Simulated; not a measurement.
# Li3As (model cell, started as anti-ReO3 type): from the cell to its phonons, part 3 of 3

Task: relax Li3As (model cell, started as anti-ReO3 type), then find its harmonic phonons.

DFT PBEsol, scalar-relativistic, plane waves, PAW; PAW set soft_1.

So far. Step 6 (Tight relaxation, k-mesh 8×8×8): The forces vanish by symmetry and the pressure is -0.004 GPa, within the tolerances set. The cell now holds 28.99 Å³/atom. Step 7 (Modes at Γ): Before it was imposed, the acoustic sum rule was missed by 4.5e-5 eV/Å² and the charge sum rule by 2.3e-4 e. Small misses are needed for a sound result but don't prove that mesh and cutoff are converged. Against the first mesh the highest mode moved by +0.0 cm⁻¹. The relaxed cell has a = 4.876 Å (conventional setting).

The structure was built from a prototype and need not be the compound's stable phase.

## (8) Phonons on a q mesh

Stability and thermal properties need the whole zone. Linear response on a 2×2×2 q mesh gives force constants as far as a supercell of that size would, and the tensors from the zone-centre run are typed in so that the long-range dipole term is interpolated apart.

Input file input.yaml:

```yaml
crystal:
  lattice:
    - [4.8761888515, 0.0, 0.0]
    - [0.0, 4.8761888515, 0.0]
    - [0.0, 0.0, 4.8761888515]
  atoms:
    - { symbol: As, position: [0.0, 0.0, 0.0] }
    - { symbol: Li, position: [0.5, 0.0, 0.0] }
    - { symbol: Li, position: [0.0, 0.5, 0.0] }
    - { symbol: Li, position: [0.0, 0.0, 0.5] }
kpoints:
  mp_grid: { grid: [8, 8, 8] }
hamiltonian:
  xc: pbesol
  pseudopotentials: { kind: paw, paw: { folder: soft_1 }, xc_functional: pbe }
scf:
  occupations: { method: fixed }
output:
  eigenvalues: true
phonons:
  method: dfpt
  qmesh: [2, 2, 2]
  temperatures: { t_max: 1000, t_step: 50 }
  qpath:
    path:
      - [[0.0, 0.0, 0.0], [0.0, 0.5, 0.0], [0.5, 0.5, 0.0], [0.0, 0.0, 0.0], [0.5, 0.5, 0.5], [0.0, 0.5, 0.0]]
      - [[0.5, 0.5, 0.5], [0.5, 0.5, 0.0]]
    npoints: 10
  non_analytic_term:
    high_frequency_dielectric_tensor: [[4.0691, 0.0, 0.0], [0.0, 4.0691, 0.0], [0.0, 0.0, 4.0691]]
    born_effective_charges:
      - { species: As, tensor: [[-1.8089, 0.0, 0.0], [0.0, -1.8089, 0.0], [0.0, 0.0, -1.8089]] }
      - { species: Li, tensor: [[1.2924, 0.0, 0.0], [0.0, 0.2582, 0.0], [0.0, 0.0, 0.2582]] }
      - { species: Li, tensor: [[0.2582, 0.0, 0.0], [0.0, 1.2924, 0.0], [0.0, 0.0, 0.2582]] }
      - { species: Li, tensor: [[0.2582, 0.0, 0.0], [0.0, 0.2582, 0.0], [0.0, 0.0, 1.2924]] }
    source: "zone-centre run at this cell"
```

Launch:

```
$ dft run input.yaml --threads 4 --pin off --max-ram 10240MiB --backend cpu --events-out ev --progress --plain --runs-dir out
```

Numbers of over 12 decimals in the logs are rounded to 6 here.

The log of the run:

```text
[...]
Crystal: 4 atoms, lattice volume = 115.942 Å³
Basis set: ecut = 420 eV, 2301 PW (Γ), exchange–correlation on 72×72×72 points (8 copies of the dense FFT grid, shifted against one another)
Bands: 16, of which v1, the nominal top of the filled ones, is band 12 counted from 1 (11 counted from 0)
Symmetry: 48 space group operations
k-points: 35 of 512
[...]
SCF iter   1: F=—  HF=-5424.491797 eV  |F-HF|=—  |Δ(HF+E_count)|=         —  Δρ=2.75e-2  dr2=2.18e0  ethr=3.10e-3  ⟨swp⟩=4.0  Hψ=2343  notcnv=0  defer=32
[...]
SCF iter  11: F=-5423.819014 eV  HF=-5423.819014 eV  |F-HF|=5.46e-12  |Δ(HF+E_count)|=  1.09e-10  Δρ=2.05e-8  dr2=8.80e-13  ethr=1.00e-12  ⟨swp⟩=7.5  Hψ=2954  notcnv=0
SCF 1 converged in 11 iterations: F = -5423.819014 eV  dr2 = 8.80e-13
[...]
NSCF: frozen V_eff on 35 k-points
[...]
DFPT response loops at q = (0, 0, 0) (fractional): preconditioner auto → none (the input reference at scf.mixing.eps_inf says where Resta's filter doesn't serve); β = 0.50; Broyden in place of MSR1
[...]
SCF converged after 11 iterations
Free energy (F): -5423.819014 eV
[...]
Internal energy: -5423.819014 eV  (E = F + TS)
E sigma→0 (E₀):  -5423.819014 eV
Fermi energy:    -0.125333 eV
[...]
--- Band table (eV; the first three rows and the last of 35) ---
  k-point 0: bands = [... 8 lower, -8.4724, -0.5699, -0.5699, -0.5699, 1.3544, 5.3971, 5.3971, 7.0848]
  k-point 1: bands = [... 8 lower, -8.4728, -0.7329, -0.5387, -0.5387, 1.6292, 5.2769, 5.4435, 6.7311]
  k-point 2: bands = [... 8 lower, -8.4735, -1.0262, -0.4599, -0.4599, 2.2307, 4.9478, 5.5753, 5.9929]
  k-point 34: bands = [... 8 lower, -8.5123, -0.3277, -0.3277, -0.3277, 2.5354, 2.5354, 2.5354, 4.9763]
--- Phonons (Γ-DFPT): 3 representative perturbations + reference (Σ response iterations 9) ---
  ASR residual: 2.572e-5 → 0.000e0 eV/Å²; symmetrization residual: 3.757e-7 eV/Å²
  ASR residual per site (eV/Å²): 2.57e-5 6.56e-6 6.56e-6 6.56e-6
[...]
--- Phonons (arbitrary-q DFPT): 4 irreducible q on the 2×2×2 mesh ---
  q = [0.0000, 0.0000, 0.0000] (star 1, of the zone-centre solve; hermiticity 1.23e-7, symmetrization 6.43e-12): -0.00 -0.00 0.00 140.30 140.30 140.30 159.67 159.67 159.67 498.87 498.87 498.87
  q = [0.0000, 0.0000, -0.5000] (star 3, 7 solved perturbations in 775 linear systems a pass and spin channel, the states on 125 of 512 k-point pairs; hermiticity 9.04e-8, symmetrization 1.04e-11): 27.25 27.25 121.70 150.04 150.06 150.06 170.35 170.35 181.99 498.70 498.70 507.79
[...]
sum rule: each row above includes the acoustic sum rule's correction from the zone centre's row sums; it moved no ω² by more than (0.51 cm⁻¹)²
  mesh force constants: q→R imaginary residual 8.44e-47; ASR residual 2.572e-5 → 0.000e0 eV/Å²; symmetrization residual 1.066e-14 eV/Å²
  interpolated dispersion: 63 rows × 12 modes
  density of states and harmonic sums: on the 14×14×14 q-mesh, interpolated from the force constants of a 2×2×2 supercell (with the dipole–dipole term of supplied tensors)
  largest difference from the sums on the solved wave vectors: F 3.28e-2 eV, S 6.51e-5 and C_V 3.22e-5 eV/K
  zero-point energy: 0.169637 eV/cell   skipped modes (ω ≤ 0): 3   left out of the sums: 9.11e-5 of the cell's modes: C_V's classical limit lies that fraction below 3 k_B per atom; for a crystal, a wire or a layer, F and S can be off by more, and a phonons.interpolated_qmesh denser along its periods is the remedy for the sampling
```

The job ended after 65 s (4 threads of Intel Xeon Platinum 8488C (Sapphire Rapids), shared host; peak memory 1 GiB; 4.1 min of CPU time).

Numbers from this step:

```yaml
sum_rule_residual_before_enforcement: 2.57e-5 eV/Å²
lowest_frequency_on_the_path: 0 cm⁻¹
highest_frequency_on_the_path_or_at_a_solved_wavevector: 527 cm⁻¹
mean_frequency: 228 cm⁻¹
debye_temperature_second_moment: 523 K
logarithmic_mean_frequency: 173.9 cm⁻¹
lowest_mode_on_the_q_mesh_acoustic_modes_at_gamma_apart: 27.25 cm⁻¹
zero_point_energy_per_atom: 42.41 meV
heat_capacity_at_300_k: 21.88 J/(mol atoms K)
vibrational_entropy_at_300_k: 31.17 J/(mol atoms K)
edges_of_the_widest_gap_between_branches_on_path_and_mesh: 273.5, 474.1 cm⁻¹
```

Frequencies (cm⁻¹) solved at each irreducible wavevector; negative means imaginary. Frequencies by wavevector, by row:

```
q in reciprocal lattice units  star  mode 1  mode 2  mode 3  mode 4  mode 10  mode 11  mode 12
                        0 0 0     1       0       0       0   140.3    498.9    498.9    498.9
                     0 0 -0.5     3    27.2    27.2   121.7     150    498.7    498.7    507.8
                  0 -0.5 -0.5     3      42    48.8   130.8   130.8    474.4    498.5    511.2
               -0.5 -0.5 -0.5     1    44.9    44.9    44.9   153.9    474.1    474.1    514.9
```

Interpolated from a 2×2×2 q mesh, with the LO-TO term (at Γ the limit along the path; where Γ stands inside the path, tables give the limit on arrival). The phonon branches at the labelled points (cm⁻¹):

```
    point  branch 1  branch 2  branch 3  branch 4  branch 9  branch 10  branch 11  branch 12
        Γ         0         0         0       140       168        499        499        527
  halfway        22        22        94       145       170        499        499        518
        X        27        27       122       150       182        499        499        508
  halfway        37        76       100       133       241        483        499        513
        M        42        49       131       131       274        474        498        511
  halfway        33        79       101       115       216        488        499        519
        Γ         0         0         0       140       168        499        499        527
  halfway        77        77        98       112       216        488        488        521
        R        45        45        45       154       265        474        474        515
  halfway        71        82        82       111       238        481        487        517
        X        27        27       122       150       182        499        499        508
jump to R        45        45        45       154       265        474        474        515
  halfway        47        76        76       111       269        474        484        516
        M        42        49       131       131       274        474        498        511
```

The phonon density of states has structure finer than the step of the table below, so its rows give means over 20 cm⁻¹, whole bins alone (the curve runs from 2.5 to 528 cm⁻¹). Peaks (cm⁻¹: height): 77.5: 0.0661, 107.5: 0.0536, 152.5: 0.0852, 497.5: 0.127, 517.5: 0.119.

Tetrahedra on a 14×14×14 mesh, mean over bins of 5 cm-1. Interpolated from a 2×2×2 q mesh. The phonon density of states by wavenumber; means over each step:

wavenumber (cm⁻¹), phonon density of states (1/cm⁻¹/cell) and a bar:
```
       20      0.005 ##
       40      0.026 ###########
       60      0.044 ###################
       80      0.040 #################
      100      0.039 #################
      120      0.038 ################
      140      0.060 ##########################
      160      0.070 ##############################
      180      0.038 ################
      200      0.028 ############
      220      0.023 ##########
      240      0.021 #########
      260      0.016 #######
      280      0.001 
      300      0.000 
      320      0.000 
      340      0.000 
      360      0.000 
      380      0.000 
      400      0.000 
      420      0.000 
      440      0.000 
      460      0.000 
      480      0.049 #####################
      500      0.054 #######################
```

The partial phonon density of states has structure finer than the step of the table below, so its rows give means over 20 cm⁻¹, whole bins alone (the curve runs from -10 to 552 cm⁻¹). Peaks (cm⁻¹: height): As 50.1: 0.0269, 74.8: 0.0253, 103.0: 0.0168, 156.0: 0.0426, 495.1: 0.00564; Li 74.8: 0.0455, 96.0: 0.0316, 163.1: 0.0472, 191.4: 0.0381, 216.1: 0.0326, 495.1: 0.0843, 516.3: 0.0775.

Phonopy on the run's constants, 11x11x11 mesh, Gaussian sigma 4.0 cm-1. Interpolated from a 2×2×2 q mesh. Table of partial phonon density of states by wavenumber; means over each step; values in 1/cm⁻¹/cell:

```
wavenumber (cm⁻¹)       As       Li
                0   3.5e-4   9.3e-5
               20  0.00524  0.00109
               40   0.0187  0.00754
               60   0.0135   0.0246
               80   0.0170   0.0273
              100   0.0133   0.0241
              120   0.0149   0.0259
              140   0.0242   0.0348
              160   0.0296   0.0436
              180  0.00485   0.0304
              200  0.00163   0.0246
              220   5.9e-4   0.0239
              240   1.8e-4   0.0207
              260   4.2e-5   0.0158
              280   6.5e-7  0.00156
              300        0        0
              320        0        0
              340        0        0
              360        0        0
              380        0        0
              400        0        0
              420        0        0
              440        0        0
              460   7.1e-6  0.00118
              480  0.00134   0.0477
              500  0.00321   0.0516
              520  0.00142   0.0430
              540   3.2e-5   4.9e-4
```

Harmonic thermodynamic functions per atom, from the density of states. Interpolated from a 2×2×2 q mesh. Thermodynamic functions, by row:

```
T (K)  F_vib (meV/atom)  S (J/mol-atom/K)  C_V (J/mol-atom/K)
    0             42.41                 0                   0
   50             41.71             4.062               7.077
  100             37.72             11.26               13.64
  200             19.75             22.77               19.39
  300             -8.41             31.17               21.88
  400             -44.2             37.64               23.06
  500            -86.01             42.86               23.69
  600            -132.8             47.22               24.05
  700            -183.7             50.94               24.27
  800            -238.2             54.19               24.43
  900            -295.9             57.08               24.53
 1000            -356.4             59.67               24.61
```

Harmonic mean-square displacement, third of the trace. Interpolated from a 2×2×2 q mesh. Mean square displacements, by row:

```
T (K)  As1 U_eq (Å²)  Li2 U_eq (Å²)  Li3 U_eq (Å²)  Li4 U_eq (Å²)
    0        0.00274        0.01518        0.01518        0.01518
  100        0.00813        0.02685        0.02685        0.02685
  300        0.02304        0.06809        0.06809        0.06809
  600        0.04581         0.1334         0.1334         0.1334
```

Symmetry leaves 4 wavevectors to solve. The lowest mode among them, the acoustic zeros apart, lies at q = (0, 0, -0.5) and is real, 27.2 cm⁻¹.

## (9) Isotope substitution

An isotope changes the mass and not the force constants, so no new electronic calculation is needed; the shifts show which modes move this element.

The same force constants with the mass of Li changed from 6.940 to 6.015 u (phonopy, no LO-TO term). Both lists are sorted by frequency; levels can cross, so a row need not hold one and the same mode. Modes under 3 cm⁻¹ are left out. Isotope shifts, by row, the first 40 of 45 rows:

```
             q  rank  natural mass (cm⁻¹)  changed mass (cm⁻¹)
         0 0 0     4                140.3                150.7
         0 0 0     5                140.3                150.7
         0 0 0     6                140.3                150.7
         0 0 0     7                159.7                169.8
         0 0 0     8                159.7                169.8
         0 0 0     9                159.7                169.8
         0 0 0    10                498.9                533.2
         0 0 0    11                498.9                533.2
         0 0 0    12                498.9                533.2
      0 0 -0.5     1                27.25                27.55
      0 0 -0.5     2                27.25                27.55
      0 0 -0.5     3                121.7                127.2
      0 0 -0.5     4                  150                160.2
      0 0 -0.5     5                150.1                160.2
      0 0 -0.5     6                150.1                161.2
      0 0 -0.5     7                170.3                  183
      0 0 -0.5     8                170.3                  183
      0 0 -0.5     9                  182                187.1
      0 0 -0.5    10                498.7                  533
      0 0 -0.5    11                498.7                  533
      0 0 -0.5    12                507.8                545.4
   0 -0.5 -0.5     1                42.05                42.26
   0 -0.5 -0.5     2                48.75                52.36
   0 -0.5 -0.5     3                130.8                136.2
   0 -0.5 -0.5     4                130.8                136.2
   0 -0.5 -0.5     5                166.6                178.2
   0 -0.5 -0.5     6                166.6                178.2
   0 -0.5 -0.5     7                172.8                  179
   0 -0.5 -0.5     8                172.8                  179
   0 -0.5 -0.5     9                273.5                293.7
   0 -0.5 -0.5    10                474.4                509.6
   0 -0.5 -0.5    11                498.5                532.7
   0 -0.5 -0.5    12                511.2                549.1
-0.5 -0.5 -0.5     1                44.91                48.24
-0.5 -0.5 -0.5     2                44.91                48.24
-0.5 -0.5 -0.5     3                44.91                48.24
-0.5 -0.5 -0.5     4                153.9                153.9
-0.5 -0.5 -0.5     5                153.9                153.9
-0.5 -0.5 -0.5     6                153.9                153.9
-0.5 -0.5 -0.5     7                264.6                284.2
```

A mode of this element alone would shift by +7.41 %. The highest zone-centre frequency without the field goes from 498.9 to 533.2 cm⁻¹ (+6.9 %). The product of the frequency ratios over all optical modes at Γ is 1.821; the product rule, (m/m′)^(3k/2) (M′/M)^(3/2) with k = 3 such atoms and M the mass of the cell, gives 1.821.

## (10) Summary of results

| Item | Value |
| --- | --- |
| space group after relaxation (within 0.01 Å) | Pm-3m |
| volume per atom | 29.0 Å³ |
| gap on the k-mesh | 1.48 eV |
| highest optical mode at the zone centre (no LO-TO term) | 499 cm⁻¹ |
| top of the zone-centre spectrum with the field | 527 cm⁻¹ |
| lowest optical zone-centre mode | 140 cm⁻¹ |
| mean high-frequency dielectric constant | 4.07 |
| mean static dielectric constant | 5.04 |
| largest Born charge (third of the trace) | -1.81 e |
| lowest mode on the q mesh (acoustic modes at Γ apart) | 27.2 cm⁻¹ |
| highest frequency on the path or at a solved wavevector | 527 cm⁻¹ |
| zero-point energy per atom | 42.4 meV |
| heat capacity at 300 K | 21.9 J/(mol atoms K) |
| vibrational entropy at 300 K | 31.2 J/(mol atoms K) |
| Debye temperature (second moment) | 523 K |
| imaginary modes on the 2×2×2 q mesh | none |

What this shows: The structure is a minimum as far as tested: no mode is imaginary at the 4 irreducible wavevectors of the 2×2×2 mesh, and the softest away from the acoustic zeros lies at 27 cm⁻¹. Without the field, the optical modes at Γ span 140 to 499 cm⁻¹. The highest mode in this list at Γ, 498.9 cm⁻¹, is mostly motion of Li (93 % of the kinetic energy). With the macroscopic field of the longitudinal modes the top of the zone-centre spectrum lies at 527 cm⁻¹, against 499 cm⁻¹ without it. Lattice motion raises the mean dielectric constant from 4.069 to 5.044. The strongest infrared line is at 499 cm⁻¹. No mode is Raman active to first order. On the path and the mesh, the widest gap between branches runs from 274 to 474 cm⁻¹. The PAW files were made for PBE and serve the other functionals too. The starting cell was built on a prototype and not taken from a measurement, so the phase need not exist. These are harmonic frequencies at zero temperature: anharmonic shifts, linewidths and thermal expansion are left out.

[Logs are printed without paths, hosts, clocks, repeated set-up lines and the standing remarks that a program may print on its own settings, such as how far it seeks lower states.]

[Hosts, paths, dates, database ids (printed as entryN), source tags and the programs' standing remarks are cut or masked in the printed files.]
